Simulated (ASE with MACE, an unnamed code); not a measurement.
# Surface chemistry of SiCl4 on H:Ge(100)-2x1

Which steps of the reaction of SiCl4 with H:Ge(100)-2x1 release energy, and how far does that hang on the level of theory?

Calculated with the unnamed code: Kohn-Sham DFT, PBE+D3(BJ), PAW (set soft_2), plane waves; cutoff 420 eV, fermi-dirac smearing of 0.025 eV (for the slabs). Every cell is relaxed with this functional, then solved at fixed geometry with r2SCAN+D4, PBE and RPBE+D3(BJ). Cutoffs: 420 eV for PBE+D3(BJ), PBE and RPBE+D3(BJ); 500 eV for r2SCAN+D4.

**The cells**

The cell holds 96 atoms: 60 Ge and 36 H. Its edges and angles: a = 16.292 Å, b = 12.219 Å, c = 23.953 Å, α = 90.0°, β = 90.0°, γ = 90.0°. It derives from Ge (H:Ge(100)-2x1). The starting structure: Diamond Ge(100), 4 x 3 surface cells, five layers, dimers with one H on each atom, bottom capped by H (lattice constants typed as starting values near PBE's), about 15 Å of vacuum, lower atoms held. Vacuum lies along c. 48 atoms are held.

- SiCl4 on H:Ge(100)-2x1: one whole molecule of SiCl4 lowered over an Ge-H group, eased by MACE.
- SiCl4 after losing HCl on H:Ge(100)-2x1: the H of one Ge-H group replaced by the Si fragment of SiCl4 less one ligand, eased by MACE.
- SiCl4 fragment with one ligand changed to OH on H:Ge(100)-2x1: the bound fragment with one more ligand replaced by OH, eased by MACE.

Molecules sit alone in boxes of 12 to 15 Å, at Γ at every level, with a smearing of 0.01 eV.

The input of the single point on the relaxed bare surface:

```yaml
crystal:
  lattice:
    - [16.29174, 0.0, 0.0]
    - [0.0, 12.21881, 0.0]
    - [0.0, 0.0, 23.95266]
  atoms:
    - { symbol: Ge, position: [0.0, 0.0, 0.07887] }
    - { symbol: Ge, position: [0.125, 0.0, 0.13899] }
    - { symbol: Ge, position: [0.125, 0.16667, 0.19345] }
    - { symbol: Ge, position: [0.00589, 0.16667, 0.25604] }
    [... 90 atom lines left out ...]
    - { symbol: H, position: [0.73383, 0.33333, 0.36842] }
    - { symbol: H, position: [0.73383, 0.66667, 0.36842] }
kpoints:
  mp_grid: { grid: [1, 1, 1] }
hamiltonian:
  xc: pbe
  dispersion: d3bj
scf:
  occupations: { method: fermi_dirac, width: 0.025 }
output:
  forces: true
  populations: true
  dos:
    method: { smearing: { sigma: 0.08 } }
    de: 0.1
    projected: { site_lists: { Ge: [Ge], H: [H] } }
  eigenvalues: true
  write_density: true
  write_potential: true
  volumetric_format: npy
```

| cell | formula | k-mesh | relaxation steps | gain on relaxing (eV) | free energy, PBE+D3(BJ) (eV) | Kohn-Sham gap (eV) | time of its runs on this page |
| --- | --- | --- | --- | --- | --- | --- | --- |
| H:Ge(100)-2x1 | Ge60H36 | 1×1×1 | 3 | 0.42 | -258267.597 | 1.24 | 38 s |
| SiCl4 on H:Ge(100)-2x1 | SiGe60H36Cl4 | 1×1×1 | 6 | 0.66 | -263228.123 | 1.25 | 42 s |
| SiCl4 after losing HCl on H:Ge(100)-2x1 | SiGe60H35Cl3 | 1×1×1 | 10 | 0.78 | -262131.554 | 1.26 | 52 s |
| SiCl4 fragment with one ligand changed to OH on H:Ge(100)-2x1 | SiGe60H36Cl2O | 1×1×1 | 9 | 0.80 | -261634.491 | 1.26 | 48 s |
| H2O | H2O | 1×1×1 | 4 | 0.15 | -599.231 | 6.23 | 16 s |
| HCl | HCl | 1×1×1 | 4 | 0.03 | -1096.239 | 6.80 | 15 s |
| SiCl4 | SiCl4 | 1×1×1 | 4 | 0.03 | -4960.267 | 6.13 | 17 s |

The gap is that between the highest filled and lowest empty Kohn-Sham level; a dash marks none computed or no clear gap.

**Reaction energies**

Products less reactants, from the free energies above and their like at the other levels, in eV; negative values release energy:

| change | PBE+D3(BJ) | r2SCAN+D4 | PBE | RPBE+D3(BJ) |
| --- | --- | --- | --- | --- |
| adsorption of SiCl4 | -0.26 | -0.18 | 0.01 | -0.27 |
| ligand exchange: surface + SiCl4 → bound fragment + HCl | 0.07 | 0.30 | 0.47 | -0.06 |
| co-reactant step: bound fragment + H2O → OH + HCl | 0.06 | -0.03 | -0.01 | 0.25 |

Worked for the first row at PBE+D3(BJ): (-263228.123) − (-258267.597) − (-4960.267) = -0.259 eV (from unrounded energies).

**What the relaxations did**

Bonds are pairs closer than 1.18 times the sum of covalent radii; a bond counts as made or broken only if it crosses from under that bound to over 1.3 times, or back. All concern the added atoms.

| cell | bonds to the surface at the end | nearest contact (Å) | made in DFT | broken in DFT | largest move (Å) |
| --- | --- | --- | --- | --- | --- |
| SiCl4 on H:Ge(100)-2x1 | none | Cl–H 3.04 | none | none | 0.47 |
| SiCl4 after losing HCl on H:Ge(100)-2x1 | 1 Ge–Si | Si–Ge 2.37 | none | none | 1.00 |
| SiCl4 fragment with one ligand changed to OH on H:Ge(100)-2x1 | 1 Ge–Si | Si–Ge 2.37 | none | none | 1.01 |

**Findings**

Row 1 releases 0.26 eV at PBE+D3(BJ). The molecule stays whole, with no bond to the surface by this rule. At the same geometries the levels give -0.27 (RPBE+D3(BJ)) to 0.01 eV (PBE) and the D3 term supplies -0.27 eV of it. Row 2 costs 0.07 eV at PBE+D3(BJ). At the same geometries the levels give -0.06 (RPBE+D3(BJ)) to 0.47 eV (PBE), so its sign hangs on the level and the D3 term supplies -0.40 eV of it. Row 3 costs 0.06 eV at PBE+D3(BJ). At the same geometries the levels give -0.03 (r2SCAN+D4) to 0.25 eV (RPBE+D3(BJ)), so its sign hangs on the level and the D3 term supplies +0.07 eV of it. Counted from the adsorbed state, the exchange costs 0.33 eV, with the by-product taken away as gas.

Limits: These are static energies with no barriers, zero-point energy or heat. Where a gas molecule is taken up, its entropy is lost, which at room temperature and above is worth several tenths of an eV to over 1 eV a molecule and isn't counted. All slabs, the starting one too, were first eased by a machine-learned potential, and one starting arrangement a cell was relaxed; others may lie lower. Only one face is changed, and the cells carry no dipole correction. Levels with D3 or D4 differ in the size of their dispersion terms as well as in the functional. In some runs the program notes that positions were snapped to a detected symmetry, the exchange-correlation potential is rough where the density is thin and the atoms just miss a symmetry operation.

Measured cost of this study's runs, whether or not they are used above, on shared hosts:

| program | run | level | formula | atoms | k-mesh | cutoff | hardware | runs | wall time |
| --- | --- | --- | --- | --- | --- | --- | --- | --- | --- |
| unnamed code | SCF | PBE+D3(BJ) | Ge5H3 | 96 | 1×1×1 | 420 eV | 1 × NVIDIA H100 80GB HBM3 with 6 threads of AMD EPYC 7R13 (Zen 3) | 1 | 5.6 s |
| unnamed code | relaxation of atoms | PBE+D3(BJ) | various | 2 to 101 | 1×1×1 | 420 eV | 1 × NVIDIA H100 80GB HBM3 with 6 threads of AMD EPYC 7R13 (Zen 3) | 7 | 4.1 to 25 s each |
| unnamed code | SCF and DOS | PBE+D3(BJ) | various | 2 to 101 | 1×1×1 | 420 eV | 1 × NVIDIA H100 80GB HBM3 with 6 threads of AMD EPYC 7R13 (Zen 3) | 7 | 2.5 to 7.9 s each |
| unnamed code | SCF | r2SCAN+D4 | various | 2 to 101 | 1×1×1 | 500 eV | 1 × NVIDIA H100 80GB HBM3 with 6 threads of AMD EPYC 7R13 (Zen 3) | 7 | 2.6 to 8.9 s each |
| unnamed code | SCF | PBE | various | 2 to 101 | 1×1×1 | 420 eV | 1 × NVIDIA H100 80GB HBM3 with 6 threads of AMD EPYC 7R13 (Zen 3) | 7 | 2.3 to 6.3 s each |
| unnamed code | SCF | RPBE+D3(BJ) | various | 2 to 101 | 1×1×1 | 420 eV | 1 × NVIDIA H100 80GB HBM3 with 6 threads of AMD EPYC 7R13 (Zen 3) | 7 | 2.1 to 5.8 s each |

[Logs are printed without paths, hosts, clocks, repeated set-up lines and the standing remarks that a program may print on its own settings, such as how far it seeks lower states.]

[Hosts, paths, dates, database ids (printed as entryN), source tags and the programs' standing remarks are cut or masked in the printed files.]
